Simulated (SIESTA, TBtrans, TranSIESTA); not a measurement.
# K chain with an F atom on top of one atom (relaxed at zero bias, lead layers held): electron transport, part 4 of 5

Wanted: T(E) and the current-voltage curve of K chain with an F atom on top of one atom (relaxed at zero bias, lead layers held). The current runs along the third cell vector; the first and last atoms are layers of the leads.

SIESTA 5.4.2, TranSIESTA 5.4.2 and TBtrans 5.4.2; PBE, numerical atomic orbitals (DZP), PseudoDojo norm-conserving files converted to PSML; Green functions with half-infinite leads (the session's first sound run).

So far, transmission at the Fermi level: step 5 (transmission at zero bias) 0.574; step 7 (bias 0.1 V) 0.571; step 9 (bias 0.2 V) 0.560.

## (10) The open system under bias, bias 0.4 V

This step: PBE, numerical atomic orbitals (DZP), PseudoDojo norm-conserving files converted to PSML; open system by non-equilibrium Green functions (TranSIESTA 5.4.2).

The bias moves on to 0.4 V from the last converged density.

DEV.fdf reads:

```
SystemLabel DEV
NumberOfAtoms 10
NumberOfSpecies 2
%block ChemicalSpeciesLabel
  1 19 K
  2 9 F
%endblock ChemicalSpeciesLabel
LatticeConstant 1.0 Ang
%block LatticeVectors
  9.000000 0.000000 0.000000
  0.000000 9.000000 0.000000
  0.000000 0.000000 36.900000
%endblock LatticeVectors
AtomicCoordinatesFormat Ang
%block AtomicCoordinatesAndAtomicSpecies
  4.500000 4.500000 2.050000 1
  4.500000 4.500000 6.150000 1
  4.533087 4.500000 10.346603 1
  4.341826 4.500000 14.412952 1
  4.574560 4.500002 18.450846 1
  6.832119 4.499990 18.447337 2
  4.341561 4.500000 22.487109 1
  4.533239 4.500000 26.552769 1
  4.500000 4.500000 30.750000 1
  4.500000 4.500000 34.850000 1
%endblock AtomicCoordinatesAndAtomicSpecies
XC.Functional GGA
XC.Authors PBE
PAO.BasisSize DZP
PAO.EnergyShift 0.01 Ry
PAO.SplitNorm 0.15
Mesh.Cutoff 300 Ry
ElectronicTemperature 300 K
Spin non-polarized
MaxSCFIterations 120
SCF.MustConverge true
SCF.DM.Tolerance 0.002
SCF.H.Tolerance 0.03 eV
TS.SCF.DM.Tolerance 0.0001
TS.SCF.H.Tolerance 3.675e-04 Ry
SCF.Mixer.Method Pulay
SCF.Mixer.Weight 0.1
SCF.Mixer.History 4
WriteMullikenPop 1
%block kgrid.MonkhorstPack
  1 0 0 0.0
  0 1 0 0.0
  0 0 5 0.0
%endblock kgrid.MonkhorstPack
%block TS.Elecs
  Left
  Right
%endblock TS.Elecs
%block TS.Elec.Left
  HS ELEC.TSHS
  DM-init bulk
  chemical-potential Left
  semi-inf-direction -A3
  electrode-position 1
  bulk true
  Eta 0.0001 eV
  Out-of-core true
  tbt.Out-of-core false
%endblock TS.Elec.Left
%block TS.Elec.Right
  HS ELEC.TSHS
  DM-init bulk
  chemical-potential Right
  semi-inf-direction +A3
  electrode-position end -1
  bulk true
  Eta 0.0001 eV
  Out-of-core true
  tbt.Out-of-core false
%endblock TS.Elec.Right
%block TS.ChemPots
  Left
  Right
%endblock TS.ChemPots
%block TS.ChemPot.Left
  mu V/2
  contour.eq
    begin
      C-Left
      T-Left
    end
%endblock TS.ChemPot.Left
%block TS.Contour.C-Left
  part circle
  from -60.0 eV + V/2 to -10 kT + V/2
  points 40
  method g-legendre
%endblock TS.Contour.C-Left
%block TS.Contour.T-Left
  part tail
  from prev to inf
  points 10
  method g-fermi
%endblock TS.Contour.T-Left
%block TS.ChemPot.Right
  mu -V/2
  contour.eq
    begin
      C-Right
      T-Right
    end
%endblock TS.ChemPot.Right
%block TS.Contour.C-Right
  part circle
  from -60.0 eV - V/2 to -10 kT - V/2
  points 40
  method g-legendre
%endblock TS.Contour.C-Right
%block TS.Contour.T-Right
  part tail
  from prev to inf
  points 10
  method g-fermi
%endblock TS.Contour.T-Right
TS.Elecs.Neglect.Principal true
TS.Contours.Eq.Pole 2.5 eV
%block TS.Contours.nEq
  neq
%endblock TS.Contours.nEq
%block TS.Contour.nEq.neq
  part line
  from -|V|/2 - 5 kT to |V|/2 + 5 kT
  delta 0.02 eV
  method mid-rule
%endblock TS.Contour.nEq.neq
SaveElectrostaticPotential true
DM.UseSaveDM true
SolutionMethod transiesta
TS.Voltage 0.4 eV
TS.SCF.dQ.Converge false
TS.Contours.nEq.Eta 0.005 eV
```

Started as:

```bash
> OMP_NUM_THREADS=1 mpirun -n 4 siesta DEV.fdf > main.scf0.4.out
```

The log of the run:

```text
[...]
initatomlists: Number of atoms, orbitals, and projectors:     10    94   175
siesta: k-grid: Number of k-points = 3
ts: Voltage                                         =    0.4000 Volts
Attempting to read DM, EDM from TSDE file... Succeeded...
InitMesh: MESH = 96 x 96 x 400 = 3686400
[...]
iscf     Eharris(eV)        E_KS(eV)     FreeEng(eV)     dDmax    Ef(eV) dHmax(eV)
[...]
ts-scf:    9    -9595.668310    -9595.667717    -9595.667717  0.000197 -2.306367  0.004225
ts-q:    51.699    17.729     0.261    17.729     0.254 -0.571E-01
[...]
ts-q:    51.699    17.729     0.260    17.729     0.254 -0.568E-01
ts-scf:   12    -9595.664771    -9595.665643    -9595.665643  0.000068 -2.306367  0.001268
[...]
SCF Convergence by DM+H criterion
max |DM_out - DM_in|         :     0.0000677313
max |H_out - H_in|      (eV) :     0.0012676039
     Q(TS) - Q(dev)          :    -0.0568264620
SCF cycle converged after 12 iterations
Total charge                  [Q]  :     87.94317
Excess charge                [dQ]  : -5.68265E-02
siesta:         Total =   -8018.757336
siesta:         Fermi =      -2.306367
dhscf: Vacuum level (max, mean) =    0.718405    0.054034 eV
Job completed
```

Run time: 17 s. Hardware: 4 MPI ranks of Arm Neoverse V2, shared host; peak memory 1.2 GiB.

Electrostatic, mean over the points within 1.5 Å of the atoms' projections. Table of potential energy less that at 0 V, bias 0.4 V by z:

```tsv
z (Å)	potential energy less that at 0 V, bias 0.4 V (eV)
0	0.200
1	0.198
2	0.197
3	0.195
4	0.195
5	0.195
6	0.199
7	0.205
8	0.184
9	0.137
10	0.0924
11	0.0664
12	0.0693
13	0.102
14	0.131
15	0.139
16	0.117
17	0.0573
18	-0.0100
19	-0.0657
20	-0.125
21	-0.167
22	-0.171
23	-0.152
24	-0.121
25	-0.0925
26	-0.0916
27	-0.114
28	-0.152
29	-0.192
30	-0.207
31	-0.202
32	-0.198
33	-0.197
34	-0.197
35	-0.198
36	-0.199
```

The open region is not held to a fixed charge; it ends 0.057 electron under neutrality, which can shift levels. Over a third of the bias falls in the electrode layers or within 2 Å of them; a longer scattering region was not tried.

## (11) Transmission and current under bias, bias 0.4 V

This step: PBE, numerical atomic orbitals (DZP), PseudoDojo norm-conserving files converted to PSML; open system by non-equilibrium Green functions (TBtrans 5.4.2).

TBT.fdf reads:

```
TS.Voltage 0.4 eV
%block TBT.k
  1 0 0 0.0
  0 1 0 0.0
  0 0 1 0.0
%endblock TBT.k
%block TBT.Contour.line
  from -2.0125 eV to 2.0125 eV
  delta 0.025 eV
  method mid-rule
%endblock TBT.Contour.line
TBT.T.Bulk true
TBT.DOS.Gf true
TBT.T.Eig 3
TBT.Elecs.Eta 0.0001 eV
TBT.DOS.A true
TBT.Current.Orb true
%include DEV.fdf
```

Started as:

```bash
> OMP_NUM_THREADS=1 mpirun -n 4 tbtrans TBT.fdf > main.tbt0.4.out
```

The log of the run:

```text
[set-up: chosen lines alone; mixer, timer, moment and ruler lines and repeats of a warning are left out throughout]
                           *  WELCOME TO TBtrans  *
reinit: Reading from file TBT.fdf
reinit: System Label: DEV
tbt: Number of transport k-points = 1
tbt: Electronic temperature (reference)             =  300.0000 K
tbt: Voltage                                        =    0.4000 Volts
tbt:           >> Electrodes <<
tbt: >> Left
tbt:   Chemical shift                               =    0.200000 eV
tbt:   Electronic temperature                       =  300.000000 K
[...]
tbt:   Chemical shift                               =   -0.200000 eV
tbt:   Electronic temperature                       =  300.000000 K
tbt:   Electrode self-energy imaginary Eta          =  0.1000E-03 eV
ts:              >> TBtrans contour <<
 Left principal cell is perfect!
 Right principal cell is perfect!
Region (6): [A]-device
  [ 3 -- 8 ]
  [ 1 -- 2 ]
  [ 3 -- 4 ]
  [ 9 -- 10 ]
  [ 7 -- 8 ]
Region (3): [TRI] device region
tbt: [memory] sum of electrode and sparse: 216.227 kB
tbt: Estimated file size of DEV.TBT.nc: 1.876 MB
[...]
Currents (ensure entire Fermi function window):
Left -> Right, V [V] / I [A]: 0.400000     V / 0.756958E-05 A
Left -> Right, V [V] / P [W]: 0.400000     V / -.130959E-05 W
```

Elapsed: 0.65 s, on 4 MPI ranks; peak memory 0.19 GiB.

One spin; bias 0.4 V; set to 0 where a lead has no channel. The transmission by energy, zero at the mean Fermi level:

energy (eV), transmission and a bar:
```
   -2.000      0.000 
   -1.900      0.000 
   -1.800      0.000 
   -1.700      0.000 
   -1.600      0.000 
   -1.500      0.000 
   -1.400      0.000 
   -1.300      0.000 
   -1.200      0.000 
   -1.100      0.000 
   -1.000      0.000 
   -0.900      0.000 
   -0.800      0.000 
   -0.700      0.000 
   -0.600      0.000 
   -0.500      0.000 
   -0.400      0.126 ####
   -0.300      0.182 ######
   -0.200      0.290 #########
   -0.100      0.406 ############
    0.000      0.509 ###############
    0.100      0.583 ##################
    0.200      0.625 ###################
    0.300      0.654 ####################
    0.400      0.693 #####################
    0.500      0.753 #######################
    0.600      0.829 #########################
    0.700      0.907 ###########################
    0.800      0.964 #############################
    0.900      0.991 ##############################
    0.950      0.993 ##############################
    1.000      0.991 ##############################
    1.100      0.974 #############################
    1.200      0.947 #############################
    1.300      0.893 ###########################
    1.400      0.581 ##################
    1.500      0.138 ####
    1.600      0.147 ####
    1.700      0.071 ##
    1.800      0.122 ####
    1.900      0.187 ######
    2.000      0.251 ########
```

The current is 15.1 μA for both spins, so I/V is 0.488 G0. TBtrans prints one spin, half of that. By hand: Landauer's sum over the window from -0.2 to 0.2 eV: T at five even points is 0.290, 0.406, 0.509, 0.583, 0.625, Simpson's rule gives a mean of 0.491, and I ≈ 77.48 µS × 0.491 × 0.4 V = 15.2 μA, with sharp Fermi edges.

## (12) Self-consistent junction under bias, bias 0.7 V

This step: PBE, numerical atomic orbitals (DZP), PseudoDojo norm-conserving files converted to PSML; open system by non-equilibrium Green functions (TranSIESTA 5.4.2).

The bias moves on to 0.7 V from the last converged density.

DEV.fdf, as its differences from that of step 10:

```diff
@@ -133,3 +133,3 @@
 SolutionMethod transiesta
-TS.Voltage 0.4 eV
+TS.Voltage 0.7 eV
 TS.SCF.dQ.Converge false
```

Started as:

```bash
> OMP_NUM_THREADS=1 mpirun -n 4 siesta DEV.fdf > main.scf0.7.out
```

The log of the run:

```text
[...]
initatomlists: Number of atoms, orbitals, and projectors:     10    94   175
siesta: k-grid: Number of k-points = 3
ts: Voltage                                         =    0.7000 Volts
Attempting to read DM, EDM from TSDE file... Succeeded...
InitMesh: MESH = 96 x 96 x 400 = 3686400
[...]
iscf     Eharris(eV)        E_KS(eV)     FreeEng(eV)     dDmax    Ef(eV) dHmax(eV)
[...]
ts-scf:   14    -9595.450055    -9595.450113    -9595.450113  0.000307 -2.306367  0.003040
ts-q:    51.712    17.729     0.233    17.729     0.244 -0.817E-01
[...]
ts-q:    51.712    17.729     0.233    17.729     0.244 -0.812E-01
ts-scf:   17    -9595.446551    -9595.447342    -9595.447342  0.000049 -2.306367  0.000908
[...]
SCF Convergence by DM+H criterion
max |DM_out - DM_in|         :     0.0000485235
max |H_out - H_in|      (eV) :     0.0009080111
     Q(TS) - Q(dev)          :    -0.0812261166
SCF cycle converged after 17 iterations
Total charge                  [Q]  :     87.91877
Excess charge                [dQ]  : -8.12261E-02
siesta:         Total =   -8018.539035
siesta:         Fermi =      -2.306367
dhscf: Vacuum level (max, mean) =    0.725472    0.018606 eV
Job completed
```

Run time: 21 s. Hardware: 4 MPI ranks; peak memory 1.3 GiB.

Electrostatic, mean over the points within 1.5 Å of the atoms' projections. Table of potential energy less that at 0 V, bias 0.7 V by z:

z (Å), potential energy less that at 0 V, bias 0.7 V (eV) and a bar from the least value:
```
        0      0.350 ##############################
        2      0.333 #############################
        4      0.313 ############################
        6      0.304 ############################
        8      0.228 #########################
       10     -0.005 ###############
       12     -0.040 ##############
       14      0.167 ######################
       16      0.211 ########################
       18     -0.010 ###############
       20     -0.235 #####
       22     -0.346 #
       24     -0.262 ####
       26     -0.203 #######
       28     -0.291 ###
       30     -0.364 
       32     -0.340 #
       34     -0.337 #
       36     -0.346 #
```

The open region is not held to a fixed charge; it ends 0.081 electron under neutrality, which can shift levels. Over a third of the bias falls in the electrode layers or within 2 Å of them; a longer scattering region was not tried.

## (13) Side by side

Results by setting:

```tsv
bias (V)	excess charge of the open region (e)
0.1	-0.0555
0.2	-0.0557
0.4	-0.0568
0.7	-0.0812
```

The runs together. The potential energy less that at 0 V by z:

```tsv
z (Å)	0.1 (eV)	0.2 (eV)	0.4 (eV)	0.7 (eV)
0	0.0500	0.100	0.200	0.350
2	0.0490	0.0980	0.197	0.333
4	0.0484	0.0969	0.195	0.313
6	0.0498	0.0997	0.199	0.304
8	0.0452	0.0907	0.184	0.228
10	0.0214	0.0427	0.0924	-0.00509
12	0.0171	0.0334	0.0693	-0.0403
14	0.0320	0.0637	0.131	0.167
16	0.0293	0.0569	0.117	0.211
18	0.00254	-1.8e-4	-0.0100	-0.00960
20	-0.0228	-0.0523	-0.125	-0.235
22	-0.0354	-0.0751	-0.171	-0.346
24	-0.0252	-0.0529	-0.121	-0.262
26	-0.0175	-0.0380	-0.0916	-0.203
28	-0.0346	-0.0710	-0.152	-0.291
30	-0.0515	-0.103	-0.207	-0.364
32	-0.0489	-0.0980	-0.198	-0.340
34	-0.0489	-0.0979	-0.197	-0.337
36	-0.0498	-0.0996	-0.199	-0.346
```

## (14) Transmission and current under bias, bias 0.7 V

This step: PBE, numerical atomic orbitals (DZP), PseudoDojo norm-conserving files converted to PSML; open system by non-equilibrium Green functions (TBtrans 5.4.2).

TBT.fdf, as its differences from that of step 11:

```diff
@@ -1,2 +1,2 @@
-TS.Voltage 0.4 eV
+TS.Voltage 0.7 eV
 %block TBT.k
```

Started as:

```bash
> OMP_NUM_THREADS=1 mpirun -n 4 tbtrans TBT.fdf > main.tbt0.7.out
```

The log of the run:

```text
[set-up: chosen lines alone; mixer, timer, moment and ruler lines and repeats of a warning are left out throughout]
                           *  WELCOME TO TBtrans  *
reinit: Reading from file TBT.fdf
reinit: System Label: DEV
tbt: Number of transport k-points = 1
tbt: Electronic temperature (reference)             =  300.0000 K
tbt: Voltage                                        =    0.7000 Volts
tbt:           >> Electrodes <<
tbt: >> Left
tbt:   Chemical shift                               =    0.350000 eV
tbt:   Electronic temperature                       =  300.000000 K
[...]
tbt:   Chemical shift                               =   -0.350000 eV
tbt:   Electronic temperature                       =  300.000000 K
tbt:   Electrode self-energy imaginary Eta          =  0.1000E-03 eV
ts:              >> TBtrans contour <<
 Left principal cell is perfect!
 Right principal cell is perfect!
Region (6): [A]-device
  [ 3 -- 8 ]
  [ 1 -- 2 ]
  [ 3 -- 4 ]
  [ 9 -- 10 ]
  [ 7 -- 8 ]
Region (3): [TRI] device region
tbt: [memory] sum of electrode and sparse: 216.227 kB
tbt: Estimated file size of DEV.TBT.nc: 1.876 MB
[...]
Currents (ensure entire Fermi function window):
Left -> Right, V [V] / I [A]: 0.700000     V / 0.103320E-04 A
Left -> Right, V [V] / P [W]: 0.700000     V / -.227683E-05 W
```

Elapsed: 0.64 s, on 4 MPI ranks; peak memory 0.2 GiB.

One spin; bias 0.7 V; set to 0 where a lead has no channel. Transmission against energy, zero at the mean Fermi level:

```tsv
energy (eV)	transmission
-2.000	0
-1.900	0
-1.800	0
-1.700	0
-1.600	0
-1.500	0
-1.400	0
-1.300	0
-1.200	0
-1.100	0
-1.000	0
-0.900	0
-0.800	0
-0.700	0
-0.600	0
-0.500	0
-0.400	0
-0.300	0
-0.200	0.151
-0.100	0.237
0.000	0.363
0.100	0.519
0.200	0.646
0.300	0.714
0.400	0.757
0.500	0.808
0.600	0.869
0.700	0.928
0.800	0.966
0.875	0.975
0.900	0.975
1.000	0.960
1.100	0.918
1.200	0.800
1.300	0.0690
1.400	0.127
1.450	0.139
1.500	0.129
1.600	0.0579
1.700	0.128
1.800	0.439
1.825	0.440
1.875	0.508
1.900	0.476
2.000	0.169
```

The current is 20.7 μA for both spins, so I/V is 0.381 G0. TBtrans prints one spin, half of that.

## (15) Side by side

Results by setting:

```tsv
bias (V)	current (A, both spins)
0.1	4.34e-6
0.2	8.42e-6
0.4	1.51e-5
0.7	2.07e-5
```

The runs together. Transmission against energy, zero at the mean Fermi level:

```tsv
energy (eV)	0.1	0.2	0.4	0.7
-2.000	0	0	0	0
-1.800	0	0	0	0
-1.600	0	0	0	0
-1.400	0	0	0	0
-1.200	0	0	0	0
-1.000	0	0	0	0
-0.800	0	0	0	0
-0.600	0	0	0	0
-0.400	0.0636	0.0717	0.126	0
-0.200	0.299	0.301	0.290	0.151
0.000	0.571	0.560	0.509	0.363
0.200	0.607	0.612	0.625	0.646
0.400	0.649	0.659	0.693	0.757
0.600	0.794	0.802	0.829	0.869
0.800	0.956	0.958	0.964	0.966
0.875	0.987	0.987	0.987	0.975
0.950	0.999	0.998	0.993	0.970
0.975	0.999	0.998	0.993	0.966
1.000	0.999	0.997	0.991	0.960
1.200	0.968	0.965	0.947	0.800
1.400	0.917	0.893	0.581	0.127
1.600	0.221	0.212	0.147	0.0579
1.650	0.448	0.218	0.116	0.0223
1.800	0.0792	0.0851	0.122	0.439
1.875	0.126	0.128	0.167	0.508
2.000	0.231	0.239	0.251	0.169
```

## (16) Current against voltage

This step: PBE, numerical atomic orbitals (DZP), PseudoDojo norm-conserving files converted to PSML; open system by non-equilibrium Green functions (SIESTA post-processed).

The currents of all voltages are gathered, beside the estimate that a fixed zero-bias T(E) would give.

Table of current through one cell, both spins by bias:

```tsv
bias (V)	self-consistent (μA)	from the zero-bias transmission (μA)
0.000	0	0
0.100	4.34	4.36
0.200	8.42	8.59
0.400	15.1	16.2
0.700	20.7	25.6
```

(Part 4 of 5 ends here.)

[Logs are printed without paths, hosts, clocks, repeated set-up lines and the standing remarks that a program may print on its own settings, such as how far it seeks lower states.]

[Hosts, paths, dates, database ids (printed as entryN), source tags and the programs' standing remarks are cut or masked in the printed files.]

[The hand estimate by Mott's formula is printed only where it lies within 25 % of the full integral.]
